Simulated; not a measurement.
# I(V) of Li(100) / 4 layers SrO / Pb(100)

How does Li(100) / 4 layers SrO / Pb(100) conduct as the bias rises, and where does the voltage fall?

Main program and level: unnamed code; plane-wave DFT, PBE+D3(BJ), PAW files; relaxation of a short slab with its lowest layers held; PAW set soft_1, in the first sound run; inputs show where later runs differ.

## 1. Set-up

The cell holds 16 atoms: 4 Li, 4 O, 4 Sr and 4 Pb. Its edges and angles: a = 3.510 Å, b = 3.510 Å, c = 40.728 Å, α = 90.0°, β = 90.0°, γ = 90.0°. It derives from SrO and Li and Pb. Vacuum lies along c.

## 2. Relaxation of a short slab

The distances at the junction aren't known in advance. A short slab of four layers a side finds them cheaply; its lowest layers are held. D3(BJ) dispersion is added in case the barrier binds weakly; it also acts between the metal's atoms, where it tends to overbind.

input.yaml

```yaml
crystal:
  lattice:
    - [3.51, 0.0, 0.0]
    - [0.0, 3.51, 0.0]
    - [0.0, 0.0, 40.7281204005]
  atoms:
    - { symbol: Li, position: [0.5, 0.5, 0.1473183624] }
    - { symbol: Li, position: [0.0, 0.0, 0.1904089834] }
    - { symbol: Li, position: [0.5, 0.5, 0.2334996044] }
    - { symbol: Li, position: [0.0, 0.0, 0.2765902254] }
    - { symbol: O, position: [0.0, 0.0, 0.335514491] }
    - { symbol: Sr, position: [0.5, 0.5, 0.335514491] }
    - { symbol: O, position: [0.5, 0.5, 0.4013640582] }
    - { symbol: Sr, position: [0.0, 0.0, 0.4013640582] }
    - { symbol: O, position: [0.0, 0.0, 0.4672136255] }
    - { symbol: Sr, position: [0.5, 0.5, 0.4672136255] }
    - { symbol: O, position: [0.5, 0.5, 0.5330631928] }
    - { symbol: Sr, position: [0.0, 0.0, 0.5330631928] }
    - { symbol: Pb, position: [0.5, 0.5, 0.5976468785] }
    - { symbol: Pb, position: [0.0, 0.0, 0.6581054045] }
    - { symbol: Pb, position: [0.5, 0.5, 0.7185639304] }
    - { symbol: Pb, position: [0.0, 0.0, 0.7790224564] }
kpoints:
  mp_grid: { grid: [7, 7, 1] }
hamiltonian:
  xc: pbe
  dispersion: d3bj
  pseudopotentials: { kind: paw, paw: { folder: soft_1 } }
scf:
  occupations: { method: fermi_dirac, width: 0.1 }
relax:
  f_tol: 0.03
  max_steps: 80
  constraints: [{ sites: [0, 1] }]
output:
  write_potential: true
  write_density: true
  volumetric_format: npy
```

Started as:

```bash
dft run input.yaml --threads 4 --pin off --max-ram 15360MiB --backend cpu --events-out ev --progress --plain --runs-dir out
```

Numbers of over 12 decimals in the logs are rounded to 6 here.

Log:

```text
Engine: dft, aarch64-unknown-linux-gnu
Pseudopotentials: kind: paw
Pseudopotential: Li, paw, valence charge 3, recommended cutoff 420 eV (normal), soft_1/Li.paw
Pseudopotential: O, paw, valence charge 6, recommended cutoff 420 eV (normal), soft_1/O.paw
Pseudopotential: Sr, paw, valence charge 10, recommended cutoff 420 eV (normal), soft_1/Sr.paw
Pseudopotential: Pb, paw, valence charge 14, recommended cutoff 420 eV (normal), soft_1/Pb.paw
Functional definition: PBE
  parameter kappa = 0.804
  parameter beta = 0.066725
  exchange = pbe_x(kappa = kappa, mu = beta*pi^2/3)
  correlation = pbe_c(beta = beta)
Crystal: 16 atoms, lattice volume = 501.775 Å³
Basis set: ecut = 420 eV, 9765 PW (Γ), exchange–correlation on 48×48×576 points (8 copies of the dense FFT grid, shifted against one another)
Bands: 82, of which v1, the nominal top of the filled ones, is band 66 counted from 1 (65 counted from 0)
Symmetry: 8 space group operations
Space group: P4mm (ITA 99), of the structure as read, at distance tolerance 7.9e-5 Å
k-points: 10 of 49
Non-local potential: Li, projectors of the file, l = 0: 3, l = 1: 2, l = 2: 1
Non-local potential: O, projectors of the file, l = 0: 2, l = 1: 2, l = 2: 1
Non-local potential: Sr, projectors of the file, l = 0: 3, l = 1: 2, l = 2: 2
Non-local potential: Pb, projectors of the file, l = 0: 2, l = 1: 2, l = 2: 2, l = 3: 1
PAW form: soft (Blöchl's): semilocal exchange-correlation on the pseudo side does not see the compensation charge
PAW one-centre angular grid: Li, 110 points (default); XC on 96 Gauss nodes
PAW one-centre angular grid: O, 110 points (default); XC on 64 Gauss nodes
PAW one-centre angular grid: Sr, 110 points (default); XC on 64 Gauss nodes
PAW one-centre angular grid: Pb, 590 points (default); XC on 64 Gauss nodes
Initial density: superposition of atomic densities (neutral atoms: chi_scale 0, normalization atom)
Initial wavefunctions: pseudopotential atomic-orbital guess
Functional: x = pbe(κ = 0.804, μ = 0.219515), c = pbe(β = 0.066725)
SCF iter   1: F=—  HF=-64927.728672 eV  |F-HF|=—  |Δ(HF+E_count)|=         —  Δρ=7.85e-2  dr2=2.86e2  ethr=3.10e-3  ⟨swp⟩=15.9  Hψ=5762  notcnv=0  defer=2
preconditioner: auto → LDOS  [metal: Δε(μ)=0.038 eV  Ē_g=14.162 eV  σ=0.100 eV  W_gap=0.10  n_scr=96 (ndim 8)  ℏωp=17.2 eV  f_vac=0.284  D(μ)=8.10/eV (n_scr^D=22)  β→1.0]
SCF iter   2: F=—  HF=-64925.338239 eV  |F-HF|=—  |Δ(HF+E_count)|=    2.39e0  Δρ=1.12e-1  dr2=6.78e1  ethr=3.10e-3  ⟨swp⟩=8.7  Hψ=2910  notcnv=0  defer=4
SCF iter   3: F=—  HF=-64915.019546 eV  |F-HF|=—  |Δ(HF+E_count)|=    1.03e1  Δρ=1.48e-2  dr2=4.28e0  ethr=3.10e-3  ⟨swp⟩=5.4  Hψ=2164  notcnv=0  defer=23
SCF iter   4: F=—  HF=-64915.137325 eV  |F-HF|=—  |Δ(HF+E_count)|=   1.18e-1  Δρ=1.45e-2  dr2=1.53e0  ethr=3.10e-3  ⟨swp⟩=4.1  Hψ=1363  notcnv=0  defer=21
SCF iter   5: F=—  HF=-64914.951397 eV  |F-HF|=—  |Δ(HF+E_count)|=   1.86e-1  Δρ=4.38e-3  dr2=2.89e-1  ethr=1.16e-3  ⟨swp⟩=3.8  Hψ=1539  notcnv=0  defer=21
SCF iter   6: F=—  HF=-64914.928418 eV  |F-HF|=—  |Δ(HF+E_count)|=   2.30e-2  Δρ=1.34e-3  dr2=2.39e-2  ethr=2.19e-4  ⟨swp⟩=3.9  Hψ=1285  notcnv=0  defer=23
SCF iter   7: F=—  HF=-64914.926810 eV  |F-HF|=—  |Δ(HF+E_count)|=   1.61e-3  Δρ=6.17e-4  dr2=4.73e-3  ethr=1.81e-5  ⟨swp⟩=2.2  Hψ=1008  notcnv=0  defer=23
SCF iter   8: F=—  HF=-64914.927390 eV  |F-HF|=—  |Δ(HF+E_count)|=   5.80e-4  Δρ=5.41e-4  dr2=2.86e-3  ethr=3.58e-6  ⟨swp⟩=2.4  Hψ=1433  notcnv=0  defer=23
SCF iter   9: F=—  HF=-64914.927173 eV  |F-HF|=—  |Δ(HF+E_count)|=   2.17e-4  Δρ=1.98e-4  dr2=1.11e-3  ethr=2.16e-6  ⟨swp⟩=2.1  Hψ=1258  notcnv=0  defer=23
SCF iter  10: F=—  HF=-64914.927072 eV  |F-HF|=—  |Δ(HF+E_count)|=   1.01e-4  Δρ=6.85e-5  dr2=1.07e-4  ethr=8.40e-7  ⟨swp⟩=2.0  Hψ=936  notcnv=0  defer=23
SCF iter  11: F=-64914.927066 eV  HF=-64914.927071 eV  |F-HF|=5.11e-6  |Δ(HF+E_count)|=   1.18e-6  Δρ=2.60e-5  dr2=9.16e-6  ethr=1.70e-8  ⟨swp⟩=12.4  Hψ=8100  notcnv=0
WARN: dispersion: an atom stands within reach of a switch of its C6 between two reference coordination numbers of its element: through that C6 alone, e_disp changes by 0.025 eV or more while the distances to its neighbours run over a stretch of 0.05 Å that contains this geometry (sites counted from 0 in the run's list of atoms or, in a supercell that it derives, in that cell's: here a list of 16) — site 15 (Pb): coordination number 3.732 (about 3.28 to 4.19 with every neighbour 0.05 Å farther or nearer), switch near 3.409 between the references 3.910 (weight 0.93) and 2.908 (weight 0.07), e_disp changing by some 0.03 eV. [rest of the remark cut]
SCF 1 converged in 11 iterations: F = -64914.927066 eV  dr2 = 9.16e-6
  greatest PAW one-centre occupation: 1.000 electrons in one spin orbital (limit 2), on the Li atom at site 0 (counted from 0), in its partial waves of l = 0
relax step   1: F+E_penalty+E_count = -64914.92706566 eV  Δ(F+E_penalty+E_count) = +0.000e0 eV  max|allowed force component| = 9.230e-1 eV/Å  Δτ_max = 0.0000 Å  (11 SCF iters, dr2 threshold 2.25e-5 eV, accepted)
Initial density: handed on by an earlier stage of this run
Initial wavefunctions: those handed on with the density
iter 1 solved again at ethr=6.13e-4 eV; its pass at ethr=3.10e-3 eV (dr2=8.09e-1 eV) is discarded
SCF iter   1: F=—  HF=-64915.160426 eV  |F-HF|=—  |Δ(HF+E_count)|=         —  Δρ=5.80e-3  dr2=8.40e-1  ethr=6.13e-4  ⟨swp⟩=1.0  Hψ=3383  notcnv=0  defer=24
preconditioner: auto → LDOS  [metal: Δε(μ)=0.025 eV  Ē_g=14.510 eV  σ=0.100 eV  W_gap=0.06  n_scr=96 (ndim 8)  ℏωp=17.9 eV  f_vac=0.292  D(μ)=4.73/eV (n_scr^D=16)  β→1.0]
SCF iter   2: F=—  HF=-64915.113060 eV  |F-HF|=—  |Δ(HF+E_count)|=   4.74e-2  Δρ=5.74e-3  dr2=3.92e-1  ethr=6.13e-4  ⟨swp⟩=4.5  Hψ=2443  notcnv=0  defer=24
SCF iter   3: F=—  HF=-64915.024778 eV  |F-HF|=—  |Δ(HF+E_count)|=   8.83e-2  Δρ=1.69e-3  dr2=2.48e-2  ethr=2.97e-4  ⟨swp⟩=2.9  Hψ=1511  notcnv=0  defer=28
SCF iter   4: F=—  HF=-64915.021755 eV  |F-HF|=—  |Δ(HF+E_count)|=   3.02e-3  Δρ=8.64e-4  dr2=5.14e-3  ethr=1.88e-5  ⟨swp⟩=2.0  Hψ=1368  notcnv=0  defer=28
SCF iter   5: F=—  HF=-64915.021032 eV  |F-HF|=—  |Δ(HF+E_count)|=   7.24e-4  Δρ=3.32e-4  dr2=1.06e-3  ethr=3.89e-6  ⟨swp⟩=2.2  Hψ=1330  notcnv=0  defer=28
SCF iter   6: F=—  HF=-64915.020941 eV  |F-HF|=—  |Δ(HF+E_count)|=   9.07e-5  Δρ=9.32e-5  dr2=1.61e-4  ethr=8.01e-7  ⟨swp⟩=2.0  Hψ=1286  notcnv=0  defer=28
SCF iter   7: F=-64915.020915 eV  HF=-64915.020936 eV  |F-HF|=2.09e-5  |Δ(HF+E_count)|=   4.91e-6  Δρ=3.63e-5  dr2=3.15e-5  ethr=4.03e-8  ⟨swp⟩=12.1  Hψ=8074  notcnv=0
SCF 2 converged in 7 iterations: F = -64915.020915 eV  dr2 = 3.15e-5
[...]
relax step   7: F+E_penalty+E_count = -64915.43054582 eV  Δ(F+E_penalty+E_count) = -2.087e-2 eV  max|allowed force component| = 3.457e-1 eV/Å  Δτ_max = 0.1953 Å  (11 SCF iters, dr2 threshold 2.07e-6 eV, accepted)
relax step   8: F+E_penalty+E_count = -64915.43875568 eV  Δ(F+E_penalty+E_count) = -8.210e-3 eV  max|allowed force component| = 2.067e-1 eV/Å  Δτ_max = 0.1548 Å  (8 SCF iters, dr2 threshold 2.19e-5 eV, accepted)
relax step   9: F+E_penalty+E_count = -64915.44503724 eV  Δ(F+E_penalty+E_count) = -6.282e-3 eV  max|allowed force component| = 1.696e-1 eV/Å  Δτ_max = 0.0637 Å  (7 SCF iters, dr2 threshold 1.53e-5 eV, accepted)
relax step  10: F+E_penalty+E_count = -64915.44862414 eV  Δ(F+E_penalty+E_count) = -3.587e-3 eV  max|allowed force component| = 2.275e-2 eV/Å  Δτ_max = 0.0390 Å  (7 SCF iters, dr2 threshold 1.03e-5 eV, accepted)
relax step  11: F+E_penalty+E_count = -64915.44862505 eV  Δ(F+E_penalty+E_count) = -9.113e-7 eV  max|allowed force component| = 2.271e-2 eV/Å  Δτ_max = 0.0000 Å  (4 SCF iters, accepted)
relax step  12: F+E_penalty+E_count = -64915.44999669 eV  Δ(F+E_penalty+E_count) = -1.372e-3 eV  max|allowed force component| = 3.940e-2 eV/Å  Δτ_max = 0.0469 Å  (10 SCF iters, accepted)
relax step  13: F+E_penalty+E_count = -64915.45219653 eV  Δ(F+E_penalty+E_count) = -2.200e-3 eV  max|allowed force component| = 3.077e-2 eV/Å  Δτ_max = 0.0855 Å  (8 SCF iters, dr2 threshold 1.55e-6 eV, accepted)
iter 1 solved again at ethr=2.39e-4 eV; its pass at ethr=3.10e-3 eV (dr2=3.15e-1 eV) is discarded
SCF iter   1: F=—  HF=-64915.478887 eV  |F-HF|=—  |Δ(HF+E_count)|=         —  Δρ=3.26e-3  dr2=3.23e-1  ethr=2.39e-4  ⟨swp⟩=1.0  Hψ=3204  notcnv=0  defer=23
preconditioner: auto → LDOS  [metal: Δε(μ)=0.110 eV  Ē_g=14.461 eV  σ=0.100 eV  W_gap=0.25  n_scr=96 (ndim 8)  ℏωp=17.9 eV  f_vac=0.298  D(μ)=4.89/eV (n_scr^D=16)  β→1.0]
SCF iter   2: F=—  HF=-64915.466019 eV  |F-HF|=—  |Δ(HF+E_count)|=   1.29e-2  Δρ=2.37e-3  dr2=8.43e-2  ethr=2.39e-4  ⟨swp⟩=2.5  Hψ=1271  notcnv=0  defer=23
SCF iter   3: F=—  HF=-64915.455370 eV  |F-HF|=—  |Δ(HF+E_count)|=   1.06e-2  Δρ=1.37e-3  dr2=9.42e-3  ethr=6.39e-5  ⟨swp⟩=2.3  Hψ=1321  notcnv=0  defer=23
SCF iter   4: F=—  HF=-64915.453596 eV  |F-HF|=—  |Δ(HF+E_count)|=   1.77e-3  Δρ=5.54e-4  dr2=1.65e-3  ethr=7.14e-6  ⟨swp⟩=2.0  Hψ=1483  notcnv=0  defer=25
SCF iter   5: F=—  HF=-64915.453356 eV  |F-HF|=—  |Δ(HF+E_count)|=   2.41e-4  Δρ=1.52e-4  dr2=2.44e-4  ethr=1.25e-6  ⟨swp⟩=2.0  Hψ=1321  notcnv=0  defer=25
SCF iter   6: F=—  HF=-64915.453338 eV  |F-HF|=—  |Δ(HF+E_count)|=   1.77e-5  Δρ=4.16e-5  dr2=3.87e-5  ethr=1.85e-7  ⟨swp⟩=2.0  Hψ=967  notcnv=0  defer=25
SCF iter   7: F=—  HF=-64915.453448 eV  |F-HF|=—  |Δ(HF+E_count)|=   1.10e-4  Δρ=2.82e-5  dr2=7.63e-6  ethr=2.93e-8  ⟨swp⟩=2.1  Hψ=1328  notcnv=0  defer=25
SCF iter   8: F=—  HF=-64915.453448 eV  |F-HF|=—  |Δ(HF+E_count)|=   2.90e-7  Δρ=1.30e-5  dr2=1.21e-6  ethr=5.78e-9  ⟨swp⟩=2.0  Hψ=1314  notcnv=0  defer=25
SCF iter   9: F=—  HF=-64915.453448 eV  |F-HF|=—  |Δ(HF+E_count)|=   1.81e-8  Δρ=5.01e-6  dr2=3.07e-7  ethr=9.18e-10  ⟨swp⟩=2.0  Hψ=1112  notcnv=0  defer=25
SCF iter  10: F=—  HF=-64915.453448 eV  |F-HF|=—  |Δ(HF+E_count)|=   5.04e-8  Δρ=2.54e-6  dr2=1.13e-7  ethr=7.58e-11  ⟨swp⟩=10.4  Hψ=5968  notcnv=0
SCF iter  11: F=-64915.453448 eV  HF=-64915.453448 eV  |F-HF|=1.26e-8  |Δ(HF+E_count)|=   1.68e-8  Δρ=1.14e-6  dr2=1.78e-8  ethr=7.58e-11  ⟨swp⟩=10.2  Hψ=5653  notcnv=0
SCF 14 converged in 11 iterations: F = -64915.453448 eV  dr2 = 1.78e-8
relax step  14: F+E_penalty+E_count = -64915.45344844 eV  Δ(F+E_penalty+E_count) = -1.252e-3 eV  max|allowed force component| = 2.184e-2 eV/Å  Δτ_max = 0.1057 Å  (11 SCF iters, accepted)
NSCF: frozen V_eff on 10 k-points
the band table was solved once a step of the walk had ended and its energy, with any forces and stress, was formed, with the checks that follow a solve (4422 applications of the Hamiltonian). They found nothing against the state; the energy, forces and stress were not computed again (output.eigenvalues in the input reference)
WARN: The output density's exchange-correlation potential varies sharply where the density is thin. Do not read a vacuum level from v_tot or v_xc, or from such a field of the output density. On a cell that repeats whose density bears no net charge and no dipole along the vacuum's axis use v_es (v_loc + v_h of the components); under efield.dipole_correction with no amplitude use v_es + v_field, which holds any externa [...]
SCF converged after 11 iterations
Free energy (F): -64915.453448 eV
Harris-Foulkes:  -64915.453448 eV  (|F-HF|=1.26e-8)
Internal energy: -64915.290620 eV  (E = F + TS)
E sigma→0 (E₀):  -64915.372034 eV
Entropy (-TS):   -0.162828 eV (-10.177 meV/atom)
Fermi energy:    4.612202 eV
--- Per-component energies (eV) ---
  E_band       = -1408.598576
  E_kinetic    = 2855.805894
  E_local      = -147000.284557  (includes V_loc(G=0)·N_el)
  E_nonlocal   = 2283.959589
  E_hartree    = 71767.518908
  E_xc         = -1853.226311
  E_vxc        = -1594.659282  (∫ρ·V_xc dr)
  E_paw        = -53079.033587  (= ΣΔE_a)
  E_vpaw       = -1488.458663  (= ΣTr[D̂ρ^β])
  E_aug_tail   = 0.003955  (compensation charges beyond the density's cutoff)
  E_ewald      = 60113.835657
  E_disp       = -3.870169  (pairwise vdW)
  E_smearing   = -0.162828  (= −TS)
  E_closure    = -0.000000  (closes the sum)
  Σ components = -64915.453448   (vs F -64915.453448, Δ=0.00e0)
--- Forces (eV/Å), atoms counted from 1 ---
  atom   1  Li    -0.00000000     0.00000000     0.05002852
  atom   2  Li    -0.00000000     0.00000000    -0.04912510
  atom   3  Li    -0.00000000     0.00000000    -0.00075018
  atom   4  Li     0.00000000     0.00000000    -0.00253108
  atom   5  O     -0.00000000     0.00000000     0.01500594
  atom   6  Sr    -0.00000000     0.00000000    -0.01910069
  atom   7  O     -0.00000000     0.00000000     0.02183965
  atom   8  Sr     0.00000000     0.00000000    -0.01973463
  atom   9  O      0.00000000     0.00000000     0.01264993
  atom  10  Sr    -0.00000000     0.00000000     0.00598887
  atom  11  O     -0.00000000     0.00000000    -0.00945855
  atom  12  Sr    -0.00000000     0.00000000    -0.01394515
  atom  13  Pb     0.00000000     0.00000000     0.00394344
  atom  14  Pb     0.00000000     0.00000000     0.00402943
  atom  15  Pb     0.00000000     0.00000000     0.00060846
  atom  16  Pb     0.00000000     0.00000000     0.00057209
  max |Σ_I F_I| component: 2.10e-5 eV/Å
--- Band table (eV; the first three rows and the last of 10) ---
  k-point 0: bands = [... 62 lower, 2.7892, 3.9196, 4.5639, 6.1798, 6.2309, 6.4244, 6.6639, 6.8736, ... 12 higher]
  k-point 1: bands = [... 62 lower, 2.9900, 3.6869, 4.7627, 4.9052, 5.4639, 6.6151, 6.7307, 6.8065, ... 12 higher]
  k-point 2: bands = [... 62 lower, 2.3425, 3.3979, 3.5155, 3.8192, 5.2225, 5.6230, 5.7873, 6.0478, ... 12 higher]
  k-point 9: bands = [... 62 lower, 2.6052, 2.7093, 3.5708, 4.3193, 4.5437, 4.7250, 5.1526, 5.7517, ... 12 higher]
--- Relaxed structure (14 steps of the walk, 14 accepted, 0 SCFs on fresh bases) ---
  F+E_penalty+E_count = -64915.45344844 eV   max|allowed force component| = 2.184e-2 eV/Å
  atoms:
    - { symbol: Li, position: [0.5, 0.5, 0.1473183624] }
    - { symbol: Li, position: [0.0, 0.0, 0.190409] }
    - { symbol: Li, position: [0.5, 0.5, 0.223416] }
    - { symbol: Li, position: [0, 0.0, 0.266615] }
    - { symbol: O, position: [0, 0.0, 0.311541] }
    - { symbol: Sr, position: [0.5, 0.5, 0.318112] }
    - { symbol: O, position: [0.5, 0.5, 0.377919] }
    - { symbol: Sr, position: [0, 0.0, 0.384933] }
    - { symbol: O, position: [0, 0.0, 0.445022] }
    - { symbol: Sr, position: [0.5, 0.5, 0.451651] }
    - { symbol: O, position: [0.5, 0.5, 0.510968] }
    - { symbol: Sr, position: [0, 0.0, 0.521083] }
    - { symbol: Pb, position: [0.5, 0.5, 0.594401] }
    - { symbol: Pb, position: [0, 0.0, 0.652829] }
    - { symbol: Pb, position: [0.5, 0.5, 0.716721] }
    - { symbol: Pb, position: [0, 0.0, 0.775389] }
```

It took 3.2 min on 4 threads of Arm Neoverse V1, shared host; peak memory 1.2 GiB; 12 min of CPU time.

The steps of the relaxation:

```
step  energy less that of the first step (eV)  largest force component (eV/Å)
   1                                   0.0000                          0.9230
   2                                  -0.0938                          0.6345
   3                                  -0.2493                          0.5741
   4                                  -0.3262                          0.7053
   5                                  -0.4139                          0.2738
   6                                  -0.4826                          0.1171
   7                                  -0.5035                          0.3457
   8                                  -0.5117                          0.2067
   9                                  -0.5180                          0.1696
  10                                  -0.5216                          0.0228
  11                                  -0.5216                          0.0227
  12                                  -0.5229                          0.0394
  13                                  -0.5251                          0.0308
  14                                  -0.5264                          0.0218
```

The run keeps the 8 symmetry operations that it works with, so distortions that break them were not tested.

The atoms that moved most (Å):

```csv
atom,dx,dy,dz,length
O5,0.000,0.000,-0.976,0.976
O7,0.000,0.000,-0.955,0.955
O9,0.000,0.000,-0.904,0.904
O11,0.000,0.000,-0.900,0.900
Sr6,0.000,0.000,-0.709,0.709
Sr8,0.000,0.000,-0.669,0.669
Sr10,0.000,0.000,-0.634,0.634
Sr12,0.000,0.000,-0.488,0.488
```

Numbers from this step:

- free energy: -64915.4534 eV
- energy at zero smearing: -64915.3720 eV
- Fermi energy: 4.612 eV

One spacing between layers goes from 2.40 Å at the start to 1.83 Å. The largest force component on a free atom ends at 0.022 eV/Å, under the tolerance of 0.03, after 14 steps.

(Continued in part 2 of 2.)

[Logs are printed without paths, hosts, clocks, repeated set-up lines and the standing remarks that a program may print on its own settings, such as how far it seeks lower states.]

[Hosts, paths, dates, database ids (printed as entryN), source tags and the programs' standing remarks are cut or masked in the printed files.]
